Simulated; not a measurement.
# Sr on Fe(100): change of the work function, part 2 of 5

Wanted: Δφ(θ) for Sr/Fe(100), starting from the hollow site.

Plane-wave DFT, PBEsol, built-in PAW (the session's first sound run).

So far, work function, upper face (eV): step 2 (the clean slab) 3.99.

## (3) The covered slab, coverage 0.25 ML

System of this step: Sr/Fe(100). The cell holds 21 atoms: 20 Fe and 1 Sr. Its edges and angles: a = 5.740 Å, b = 5.740 Å, c = 26.237 Å, α = 90.0°, β = 90.0°, γ = 90.0°. Vacuum lies along c.

The clean slab as it ended is repeated in the plane and the adsorbate is set on one face; the cell's size fixes the coverage, and the k-mesh shrinks with it to keep the sampling density about even. Adsorbate and upper layers relax, since the dipole depends on the height.

input.yaml

```yaml
crystal:
  lattice:
    - [5.74, 0.0, 0.0]
    - [0.0, 5.74, 0.0]
    - [0.0, 0.0, 26.2367538209]
  atoms:
    - { symbol: Fe, position: [0.0, 0.0, 0.3430302415], spin: 2.97 }
    - { symbol: Fe, position: [0.25, 0.25, 0.3977245078], spin: 2.3 }
    - { symbol: Fe, position: [0.0, 0.0, 0.4492302017], spin: 2.38 }
    - { symbol: Fe, position: [0.25, 0.25, 0.5023518754], spin: 2.18 }
    - { symbol: Fe, position: [0.0, 0.0, 0.551409377], spin: 2.86 }
    - { symbol: Fe, position: [0.0, 0.5, 0.3430302415], spin: 2.97 }
    - { symbol: Fe, position: [0.25, 0.75, 0.3977245078], spin: 2.3 }
    - { symbol: Fe, position: [0.0, 0.5, 0.4492302017], spin: 2.38 }
    - { symbol: Fe, position: [0.25, 0.75, 0.5023518754], spin: 2.18 }
    - { symbol: Fe, position: [0.0, 0.5, 0.551409377], spin: 2.86 }
    - { symbol: Fe, position: [0.5, 0.0, 0.3430302415], spin: 2.97 }
    - { symbol: Fe, position: [0.75, 0.25, 0.3977245078], spin: 2.3 }
    - { symbol: Fe, position: [0.5, 0.0, 0.4492302017], spin: 2.38 }
    - { symbol: Fe, position: [0.75, 0.25, 0.5023518754], spin: 2.18 }
    - { symbol: Fe, position: [0.5, 0.0, 0.551409377], spin: 2.86 }
    - { symbol: Fe, position: [0.5, 0.5, 0.3430302415], spin: 2.97 }
    - { symbol: Fe, position: [0.75, 0.75, 0.3977245078], spin: 2.3 }
    - { symbol: Fe, position: [0.5, 0.5, 0.4492302017], spin: 2.38 }
    - { symbol: Fe, position: [0.75, 0.75, 0.5023518754], spin: 2.18 }
    - { symbol: Fe, position: [0.5, 0.5, 0.551409377], spin: 2.86 }
    - { symbol: Sr, position: [0.25, 0.25, 0.6569697585] }
magnetization:
  spin_polarized: true
kpoints:
  mp_grid: { grid: [5, 5, 1] }
hamiltonian:
  xc: pbesol
scf:
  occupations: { method: fermi_dirac, width: 0.1 }
  convergence: { dr2_threshold: 1.0e-08 }
efield:
  axis: 3
  dipole_correction: true
  ramp_position: 0.97
  ramp_width: 0.06
relax:
  f_tol: 0.02
  max_steps: 60
  constraints: [{ sites: [0, 1, 5, 6, 10, 11, 15, 16] }]
output:
  bader: true
  dos: { projected: true, e_range: [-8, 4] }
  write_potential: true
  write_density: true
  volumetric_format: npy
  elf: true
```

Command:

```sh
dft run input.yaml --threads 4 --pin off --max-ram 12288MiB --backend cpu --events-out ev --progress --plain --runs-dir out
```

Numbers of over 12 decimals in the logs are rounded to 6 here.

The program printed:

```text
[...]
Crystal: 21 atoms, lattice volume = 864.438 Å³
Basis set: ecut = 420 eV, 16947 PW (Γ), exchange–correlation on 80×80×360 points (8 copies of the dense FFT grid, shifted against one another)
Bands: 229, of which v1, the nominal top of the filled ones, is band 165 counted from 1 (164 counted from 0)
Symmetry: 8 space group operations
k-points: 6 of 25
[...]
Starting moments: Σ|m| = 50.76 μB on 20 of 21 sites
[...]
SCF iter   1: F=—  HF=-92459.727100 eV  |F-HF|=—  |Δ(HF+E_count)|=         —  Δρ=3.97e-2 (↑1.52e-2 ↓3.97e-2)  dr2=9.27e1  dr2_m=2.68e0  M=50.061 μB ∫|m|=50.469 μB  β_m=1.00  ethr=3.10e-3  p=-0.000 e·Å  D=-1.21e-6 V/Å  ΔV_dip=0.00 eV  dr2_dipole=4.12e0  V_vac-E_F(+/−)=7.26/7.26 eV  ⟨swp⟩=9.7  Hψ=14767  notcnv=0  defer=196
[...]
SCF iter  20: F=-92457.209963 eV  HF=-92457.209963 eV  |F-HF|=2.33e-10  |Δ(HF+E_count)|=   1.11e-9  Δρ=1.68e-7 (↑1.33e-7 ↓1.68e-7)  dr2=1.03e-9  dr2_m=4.09e-11  M=50.903 μB ∫|m|=52.733 μB  ethr=1.64e-12  p=0.253 e·Å  D=5.30e-2 V/Å  ΔV_dip=-1.39 eV  dr2_dipole=4.89e-12  V_vac-E_F(+/−)=2.54/3.93 eV  ⟨swp⟩=16.6  Hψ=21132  notcnv=0
SCF 1 converged in 20 iterations: F = -92457.209963 eV  dr2 = 1.03e-9
[...]
relax step   1: F+E_penalty+E_count = -92457.20996305 eV  Δ(F+E_penalty+E_count) = +0.000e0 eV  max|allowed force component| = 8.974e-1 eV/Å  Δτ_max = 0.0000 Å  (20 SCF iters, accepted)
[...]
SCF iter   1: F=—  HF=-92457.361196 eV  |F-HF|=—  |Δ(HF+E_count)|=         —  Δρ=1.69e-3 (↑1.35e-3 ↓1.69e-3)  dr2=8.89e-2  dr2_m=1.41e-2  M=50.618 μB ∫|m|=52.495 μB  β_m=1.00  ethr=1.82e-5  p=0.253 e·Å  D=5.30e-2 V/Å  ΔV_dip=-1.39 eV  dr2_dipole=3.64e-3  V_vac-E_F(+/−)=2.55/3.94 eV  ⟨swp⟩=3.0  Hψ=11736  notcnv=0  defer=216
[...]
eigensolver tolerance schedule calibrated: the retry pair's looser diagonalisation under-reported the residual by θ = 0.32 (0.14/decade); ethr = c·dr2/N_el runs at the constant in force after the calibration composes with the one it found (an armed cap, an earlier calibration), c = 4.8e-2
[...]
SCF iter   2: F=—  HF=-92457.355654 eV  |F-HF|=—  |Δ(HF+E_count)|=   5.54e-3  Δρ=5.49e-4 (↑5.25e-4 ↓5.49e-4)  dr2=3.76e-2  dr2_m=6.54e-5  M=50.578 μB ∫|m|=52.476 μB  β_m=0.36  ethr=1.28e-5  p=0.259 e·Å  D=5.41e-2 V/Å  ΔV_dip=-1.42 eV  dr2_dipole=1.08e-4  V_vac-E_F(+/−)=2.51/3.93 eV  ⟨swp⟩=2.0  Hψ=3162  notcnv=0  defer=220
[...]
SCF iter  13: F=-92457.354563 eV  HF=-92457.354563 eV  |F-HF|=8.13e-9  |Δ(HF+E_count)|=   1.05e-9  Δρ=4.76e-7 (↑2.49e-7 ↓4.76e-7)  dr2=7.01e-9  dr2_m=1.93e-10  M=50.641 μB ∫|m|=52.534 μB  ethr=1.00e-12  p=0.275 e·Å  D=5.76e-2 V/Å  ΔV_dip=-1.51 eV  dr2_dipole=1.06e-9  V_vac-E_F(+/−)=2.42/3.93 eV  ⟨swp⟩=12.2  Hψ=18001  notcnv=0
SCF 2 converged in 13 iterations: F = -92457.354563 eV  dr2 = 7.01e-9
[...]
relax step   2: F+E_penalty+E_count = -92457.35456272 eV  Δ(F+E_penalty+E_count) = -1.446e-1 eV  max|allowed force component| = 7.285e-1 eV/Å  Δτ_max = 0.1748 Å  (13 SCF iters, accepted)
SCF iter   1: F=—  HF=-92457.416701 eV  |F-HF|=—  |Δ(HF+E_count)|=         —  Δρ=6.03e-3 (↑3.30e-3 ↓6.03e-3)  dr2=1.83e-1  dr2_m=1.42e-1  M=50.187 μB ∫|m|=52.157 μB  β_m=1.00  ethr=8.27e-4  p=0.275 e·Å  D=5.76e-2 V/Å  ΔV_dip=-1.51 eV  dr2_dipole=1.01e-2  V_vac-E_F(+/−)=2.42/3.93 eV  ⟨swp⟩=7.5  Hψ=8449  notcnv=0  defer=229
[...]
SCF iter  14: F=-92457.470968 eV  HF=-92457.470968 eV  |F-HF|=2.49e-9  |Δ(HF+E_count)|=   8.91e-9  Δρ=3.83e-7 (↑3.83e-7 ↓3.61e-7)  dr2=4.27e-9  dr2_m=8.28e-11  M=50.116 μB ∫|m|=52.099 μB  ethr=1.14e-12  p=0.301 e·Å  D=6.29e-2 V/Å  ΔV_dip=-1.65 eV  dr2_dipole=8.91e-12  V_vac-E_F(+/−)=2.27/3.92 eV  ⟨swp⟩=13.4  Hψ=19289  notcnv=0
SCF 3 converged in 14 iterations: F = -92457.470968 eV  dr2 = 4.27e-9
relax step   3: F+E_penalty+E_count = -92457.47096825 eV  Δ(F+E_penalty+E_count) = -1.164e-1 eV  max|allowed force component| = 6.906e-1 eV/Å  Δτ_max = 0.2000 Å  (14 SCF iters, accepted)
[...]
relax step   4: F+E_penalty+E_count = -92457.56237104 eV  Δ(F+E_penalty+E_count) = -9.140e-2 eV  max|allowed force component| = 1.397e-1 eV/Å  Δτ_max = 0.1949 Å  (13 SCF iters, accepted)
[...]
relax step   5: F+E_penalty+E_count = -92457.56371671 eV  Δ(F+E_penalty+E_count) = -1.346e-3 eV  max|allowed force component| = 1.947e-1 eV/Å  Δτ_max = 0.1508 Å  (14 SCF iters, accepted)
SCF iter   1: F=—  HF=-92457.573661 eV  |F-HF|=—  |Δ(HF+E_count)|=         —  Δρ=1.54e-3 (↑1.54e-3 ↓1.48e-3)  dr2=1.57e-2  dr2_m=1.38e-2  M=49.746 μB ∫|m|=51.870 μB  β_m=1.00  ethr=1.60e-4  p=0.334 e·Å  D=6.99e-2 V/Å  ΔV_dip=-1.83 eV  dr2_dipole=2.48e-3  V_vac-E_F(+/−)=2.08/3.92 eV  ⟨swp⟩=6.0  Hψ=6609  notcnv=0  defer=234
[...]
SCF iter  12: F=-92457.575523 eV  HF=-92457.575523 eV  |F-HF|=7.67e-9  |Δ(HF+E_count)|=   3.07e-9  Δρ=4.62e-7 (↑4.53e-7 ↓4.62e-7)  dr2=7.92e-9  dr2_m=2.79e-10  M=49.775 μB ∫|m|=51.912 μB  ethr=2.27e-12  p=0.332 e·Å  D=6.95e-2 V/Å  ΔV_dip=-1.82 eV  dr2_dipole=8.92e-10  V_vac-E_F(+/−)=2.09/3.92 eV  ⟨swp⟩=13.8  Hψ=19095  notcnv=0
SCF 6 converged in 12 iterations: F = -92457.575523 eV  dr2 = 7.92e-9
relax step   6: F+E_penalty+E_count = -92457.57552288 eV  Δ(F+E_penalty+E_count) = -1.181e-2 eV  max|allowed force component| = 8.548e-3 eV/Å  Δτ_max = 0.0805 Å  (12 SCF iters, accepted)
NSCF: frozen V_eff on 6 k-points
[...]
SCF converged after 12 iterations
Magnetization: 49.7747 μB (189.8874 up, 140.1126 down)
Absolute magnetization: 51.9127 μB (∫|ρ↑−ρ↓|, with the PAW one-centre terms)
[...]
Per-site moments (μB) at R_I (Å): [(2.964808, 1.025266), (2.258172, 0.997427), (2.332787, 0.997427), (2.245436, 1.010362), (2.571182, 0.962811), (2.964808, 1.025266), (2.293386, 1.005399), (2.332787, 0.997427), (2.140275, 0.987505), (2.571182, 0.962811), (2.964808, 1.025266), (2.293386, 1.005399), (2.332787, 0.997427), (2.140275, 0.987505), (2.571182, 0.962811), (2.964808, 1.025266), (2.310729, 1.013309), (2.332787, 0.997427), (2.032590, 0.962811), (2.571182, 0.962811), (-0.028196, 1.255971)]
Free energy (F): -92457.575523 eV
[...]
Internal energy: -92456.727831 eV  (E = F + TS)
E sigma→0 (E₀):  -92457.151677 eV
Entropy (-TS):   -0.847692 eV (-40.366 meV/atom)
Fermi energy:    3.215897 eV
Dipole field:    D = 0.069474 V/Å  (p = 0.331889 e·Å, saw-weighted, corrected)
Work function:   Φ+ = 2.0932 eV   Φ− = 3.9159 eV
[...]
--- Forces (eV/Å), atoms counted from 1 ---
  atom   1  Fe    -0.01825396    -0.01825396     0.75207075
  atom   2  Fe    -0.00000000     0.00000000    -0.73196557
  atom   3  Fe     0.00258080     0.00258080     0.00322933
  atom   4  Fe    -0.00000000     0.00000000    -0.00852421
  atom   5  Fe    -0.00091554    -0.00091554     0.00145954
  atom   6  Fe    -0.01825396     0.01825396     0.75207075
  atom   7  Fe     0.00000000     0.00000000    -0.76042924
  atom   8  Fe     0.00258080    -0.00258080     0.00322933
  atom   9  Fe     0.00000000     0.00000000     0.00199226
  atom  10  Fe    -0.00091554     0.00091554     0.00145954
  atom  11  Fe     0.01825396    -0.01825396     0.75207075
  atom  12  Fe    -0.00000000     0.00000000    -0.76042924
  atom  13  Fe    -0.00258080     0.00258080     0.00322933
  atom  14  Fe    -0.00000000     0.00000000     0.00199226
  atom  15  Fe     0.00091554    -0.00091554     0.00145954
  atom  16  Fe     0.01825396     0.01825396     0.75207075
  atom  17  Fe     0.00000000     0.00000000    -0.77528553
  atom  18  Fe    -0.00258080    -0.00258080     0.00322933
  atom  19  Fe    -0.00000000     0.00000000    -0.00300163
  atom  20  Fe     0.00091554     0.00091554     0.00145954
  atom  21  Sr     0.00000000     0.00000000     0.00854794
  max |Σ_I F_I| component: 6.45e-5 eV/Å
--- Band table (eV; the first three rows and the last of 12) ---
  k-point 0 ↑: bands = [... 161 lower, 1.9625, 2.0708, 2.1060, 2.1060, 2.1239, 2.1246, 2.1677, 2.1903, ... 60 higher]
  k-point 1 ↑: bands = [... 161 lower, 1.9728, 2.0227, 2.0636, 2.0786, 2.0910, 2.1206, 2.1397, 2.1500, ... 60 higher]
  k-point 2 ↑: bands = [... 161 lower, 1.9426, 1.9584, 1.9988, 2.0106, 2.0113, 2.0575, 2.1043, 2.1138, ... 60 higher]
  k-point 5 ↓: bands = [... 161 lower, 4.4481, 4.4714, 4.5118, 4.5415, 4.5720, 4.5857, 4.6018, 4.6813, ... 60 higher]
--- Relaxed structure (6 steps of the walk, 6 accepted, 0 SCFs on fresh bases) ---
  F+E_penalty+E_count = -92457.57552288 eV   max|allowed force component| = 8.548e-3 eV/Å
  atoms:
    - { symbol: Fe, position: [0.0, 0.0, 0.3430302415] }
    - { symbol: Fe, position: [0.25, 0.25, 0.397725] }
    - { symbol: Fe, position: [0.0028481, 0.0028481, 0.449166] }
    - { symbol: Fe, position: [0.25, 0.25, 0.505559] }
    - { symbol: Fe, position: [-0.014717, -0.014717, 0.550362] }
    - { symbol: Fe, position: [0.0, 0.5, 0.3430302415] }
    - { symbol: Fe, position: [0.25, 0.75, 0.397725] }
    - { symbol: Fe, position: [0.0028481, 0.497152, 0.449166] }
    - { symbol: Fe, position: [0.25, 0.75, 0.502177] }
    - { symbol: Fe, position: [-0.014717, 0.514717, 0.550362] }
    - { symbol: Fe, position: [0.5, 0.0, 0.3430302415] }
    - { symbol: Fe, position: [0.75, 0.25, 0.397725] }
    - { symbol: Fe, position: [0.497152, 0.0028481, 0.449166] }
    - { symbol: Fe, position: [0.75, 0.25, 0.502177] }
    - { symbol: Fe, position: [0.514717, -0.014717, 0.550362] }
    - { symbol: Fe, position: [0.5, 0.5, 0.3430302415] }
    - { symbol: Fe, position: [0.75, 0.75, 0.397725] }
    - { symbol: Fe, position: [0.497152, 0.497152, 0.449166] }
    - { symbol: Fe, position: [0.75, 0.75, 0.499224] }
    - { symbol: Fe, position: [0.514717, 0.514717, 0.550362] }
    - { symbol: Sr, position: [0.25, 0.25, 0.632579] }
--- Bader charges: 21 sites ---
  site symbol  charge [e]  shift [e]    m [muB]
     0     Fe      0.0629     0.0001     3.1202
     1     Fe     -0.0824     0.0001     2.2218
     2     Fe      0.0270     0.0002     2.3155
     3     Fe     -0.0638     0.0001     2.2149
     4     Fe     -0.1929     0.0000     2.6772
     5     Fe      0.0629     0.0001     3.1202
     6     Fe     -0.0701     0.0000     2.2556
     7     Fe      0.0270     0.0002     2.3155
     8     Fe     -0.0589     0.0001     2.1173
     9     Fe     -0.1929     0.0000     2.6772
    10     Fe      0.0629     0.0001     3.1202
    11     Fe     -0.0701     0.0000     2.2556
    12     Fe      0.0270     0.0002     2.3155
    13     Fe     -0.0589     0.0001     2.1173
    14     Fe     -0.1929     0.0000     2.6772
    15     Fe      0.0629     0.0001     3.1202
    16     Fe     -0.0643     0.0000     2.2726
    17     Fe      0.0270     0.0002     2.3155
    18     Fe     -0.0930     0.0001     2.0100
    19     Fe     -0.1929     0.0000     2.6772
    20     Sr      0.9733     0.0000    -0.1419
  estimated error of the sums over rays = 8.3e-4 e
```

The job ended after 18 min (4 threads of Arm Neoverse V1, shared host; peak memory 5 GiB).

The steps of the relaxation:

```csv
step,energy less that of the first step (eV),largest force component (eV/Å)
1,0.0000,0.8974
2,-0.1446,0.7285
3,-0.2610,0.6906
4,-0.3524,0.1397
5,-0.3538,0.1947
6,-0.3656,0.0085
```

The run keeps the 8 symmetry operations that it works with, so distortions that break them were not tested.

The atoms that moved most (Å):

```
atom      dx      dy      dz  length
Sr21   0.000   0.000  -0.640   0.640
Fe20   0.084   0.084  -0.027   0.123
Fe15   0.084  -0.084  -0.027   0.123
Fe10  -0.084   0.084  -0.027   0.123
 Fe5  -0.084  -0.084  -0.027   0.123
 Fe4   0.000   0.000   0.084   0.084
Fe19   0.000   0.000  -0.082   0.082
Fe18  -0.016  -0.016  -0.002   0.023
```

Final coordinates:

```cif
data_structure
_symmetry_space_group_name_H-M 'P 1'
_symmetry_Int_Tables_number 1
_cell_length_a 5.7400
_cell_length_b 5.7400
_cell_length_c 26.2368
_cell_angle_alpha 90.000
_cell_angle_beta 90.000
_cell_angle_gamma 90.000
_cell_volume 864.44
loop_
_atom_site_label
_atom_site_type_symbol
_atom_site_fract_x
_atom_site_fract_y
_atom_site_fract_z
_atom_site_occupancy
Fe1 Fe 0.00000 0.00000 0.34303 1
Fe2 Fe 0.25000 0.25000 0.39772 1
Fe3 Fe 0.00285 0.00285 0.44917 1
Fe4 Fe 0.25000 0.25000 0.50556 1
Fe5 Fe 0.98528 0.98528 0.55036 1
Fe6 Fe 0.00000 0.50000 0.34303 1
Fe7 Fe 0.25000 0.75000 0.39772 1
Fe8 Fe 0.00285 0.49715 0.44917 1
Fe9 Fe 0.25000 0.75000 0.50218 1
Fe10 Fe 0.98528 0.51472 0.55036 1
Fe11 Fe 0.50000 0.00000 0.34303 1
Fe12 Fe 0.75000 0.25000 0.39772 1
Fe13 Fe 0.49715 0.00285 0.44917 1
Fe14 Fe 0.75000 0.25000 0.50218 1
Fe15 Fe 0.51472 0.98528 0.55036 1
Fe16 Fe 0.50000 0.50000 0.34303 1
Fe17 Fe 0.75000 0.75000 0.39772 1
Fe18 Fe 0.49715 0.49715 0.44917 1
Fe19 Fe 0.75000 0.75000 0.49922 1
Fe20 Fe 0.51472 0.51472 0.55036 1
Sr21 Sr 0.25000 0.25000 0.63258 1
```

Numbers from this step:

| Item | Value |
| --- | --- |
| energy at zero smearing | -92457.1517 eV |
| total moment | 49.77 μB |
| work function, upper face | 2.093 eV |
| work function, lower face | 3.916 eV |
| dipole along the normal | 0.3319 e·Å |
| step between the vacuum levels | -1.823 eV |

Running mean over 1.435 Å of the planar mean; the ramp of the sawtooth is left out. The electron's electrostatic potential energy less the Fermi level by z:

z (Å), electron's electrostatic potential energy less the Fermi level (eV) and a bar from the least value:
```
      3.5        3.9 ##############################
      4.0        3.9 ##############################
      4.5        3.9 ##############################
      5.0        3.9 ##############################
      5.5        3.9 ##############################
      6.0        3.9 ##############################
      6.5        3.8 ##############################
      7.0        3.5 #############################
      7.5        2.5 ###########################
      8.0       -0.8 #####################
      8.5       -5.8 ###########
      9.0       -9.0 ####
      9.5       -9.5 ###
     10.0       -9.6 ###
     10.5       -9.9 ##
     11.0      -10.3 #
     11.5      -10.2 ##
     12.0       -9.9 ##
     12.5      -10.0 ##
     13.0      -10.1 ##
     13.5      -11.0 
     14.0      -11.1 
     14.5       -9.3 ####
     15.0       -5.4 ###########
     15.5       -1.7 ###################
     16.0       -1.6 ###################
     16.5       -2.9 ################
     17.0       -2.4 #################
     17.5       -0.4 #####################
     18.0        1.1 ########################
     18.5        1.7 ##########################
     19.0        1.9 ##########################
     19.5        2.0 ##########################
     20.0        2.1 ##########################
     20.5        2.1 ##########################
     21.0        2.1 ##########################
     21.5        2.1 ##########################
     22.0        2.1 ##########################
     22.5        2.1 ##########################
     23.0        2.1 ##########################
```

The density of states has structure finer than the step of the table below, so its rows give means over 0.25 eV, whole bins alone (the curve runs from -8 to 1.98 eV). Peaks (eV: height): total -3.610: 70.3, -1.590: 83.2, -1.500: 63.6, -1.170: 66.2, -1.110: 91.3, -0.930: 74.2, -0.840: 68.4; up -3.610: 65.5, -3.250: 53.8, -1.230: 45.0, -1.170: 44.1, -1.110: 66.9, -0.930: 54.8, -0.840: 52.4; down -1.590: 48.3, 1.200: 39.7, 1.440: 54.8, 1.710: 51.8, 1.770: 44.5, 1.860: 43.1, 1.920: 40.2.

Table of density of states by energy, zero at the Fermi level; means over each step; values in states/eV a cell:

```csv
energy (eV),total,up,down
-7.75,1.06,0.624,0.435
-7.50,1.47,0.836,0.635
-7.25,1.74,1.07,0.668
-7.00,1.66,0.481,1.18
-6.75,0.765,0.258,0.508
-6.50,2.04,1.67,0.370
-6.25,2.09,1.77,0.324
-6.00,3.45,0.914,2.54
-5.75,3.12,2.29,0.834
-5.50,3.18,1.52,1.66
-5.25,6.35,4.66,1.69
-5.00,4.45,3.60,0.857
-4.75,13.1,10.1,2.98
-4.50,15.2,13.4,1.76
-4.25,19.6,18.3,1.33
-4.00,21.8,16.2,5.59
-3.75,25.5,21.9,3.62
-3.50,28.1,23.8,4.30
-3.25,37.3,31.3,6.04
-3.00,27.4,20.4,7.01
-2.75,40.9,27.5,13.4
-2.50,37.9,24.4,13.5
-2.25,28.2,19.1,9.10
-2.00,29.5,21.2,8.24
-1.75,40.0,21.1,18.9
-1.50,40.8,20.2,20.7
-1.25,57.3,34.0,23.3
-1.00,55.5,34.1,21.4
-0.75,41.2,24.4,16.7
-0.50,27.1,14.4,12.7
-0.25,24.3,11.6,12.6
0.00,28.4,9.29,19.2
0.25,24.0,5.33,18.6
0.50,19.9,3.75,16.2
0.75,24.0,5.06,18.9
1.00,26.0,4.54,21.5
1.25,34.3,3.43,30.9
1.50,36.0,6.92,29.1
1.75,39.0,4.84,34.2
```

Projected DOS per atom over height of the atomic layer and energy from the Fermi level. Layers: Fe4 Fe4 Fe4 Fe4 Fe4 Sr from below.

Values in states/eV, 22 rows by 6 columns, each cell a mean:
```
1.25 1.88 1.85 1.95 1.47 0.14
1.56 1.47 1.41 1.45 1.10 0.34
1.53 0.89 0.91 0.86 1.37 0.55
1.83 0.46 0.66 0.45 1.28 0.46
1.38 0.93 0.99 1.11 1.59 0.43
0.91 1.59 1.31 1.64 1.21 0.27
1.58 2.99 3.08 2.92 2.26 0.64
1.90 2.71 1.94 2.48 2.05 0.23
2.06 1.56 1.59 1.32 2.14 0.18
2.09 1.14 1.19 1.14 2.05 0.20
2.62 1.34 1.53 1.49 1.97 0.14
1.67 1.24 1.66 1.51 1.51 0.04
1.34 1.23 0.95 1.12 1.00 0.07
1.01 0.96 1.03 1.00 0.97 0.06
0.47 0.76 1.03 0.80 0.52 0.05
0.15 0.29 0.38 0.33 0.18 0.01
0.13 0.23 0.21 0.24 0.14 0.02
0.12 0.21 0.17 0.21 0.13 0.02
0.07 0.13 0.12 0.14 0.08 0.01
0.02 0.08 0.11 0.08 0.03 0.00
0.03 0.10 0.14 0.10 0.04 0.00
0.02 0.06 0.09 0.07 0.02 0.00
```
Columns: height of the atomic layer (Å) from 9 to 16.6 (not evenly spaced); rows upwards: energy from the Fermi level (eV) from -7.96 to 1.95.

Projected DOS per atom, spin up over height of the atomic layer and energy from the Fermi level. Layers: Fe4 Fe4 Fe4 Fe4 Fe4 Sr from below.

Ten even steps from '_' (0.00 states/eV) to '@' (2.22 states/eV), each cell a mean:
```
____________
____________
__________..
__________..
__::::--....
..==--++::__
::@@@@@@++__
==##==++++__
##----::**__
##::--::##__
@@--==--**__
**==++++++__
++==::==--__
==--------__
..::==::..__
__......____
____________
____________
____________
____________
____________
____________
```
Columns: height of the atomic layer (Å) from 9 to 16.6 (not evenly spaced); rows upwards: energy from the Fermi level (eV) from -7.96 to 1.95.

[end of part 2 of 5]

[Logs are printed without paths, hosts, clocks, repeated set-up lines and the standing remarks that a program may print on its own settings, such as how far it seeks lower states.]

[Hosts, paths, dates, database ids (printed as entryN), source tags and the programs' standing remarks are cut or masked in the printed files.]

[Maps of the electrostatic potential energy from the program leave out the sawtooth potential of an applied field or a dipole correction, so their vacuum need not be flat; planar profiles and work functions include it.]
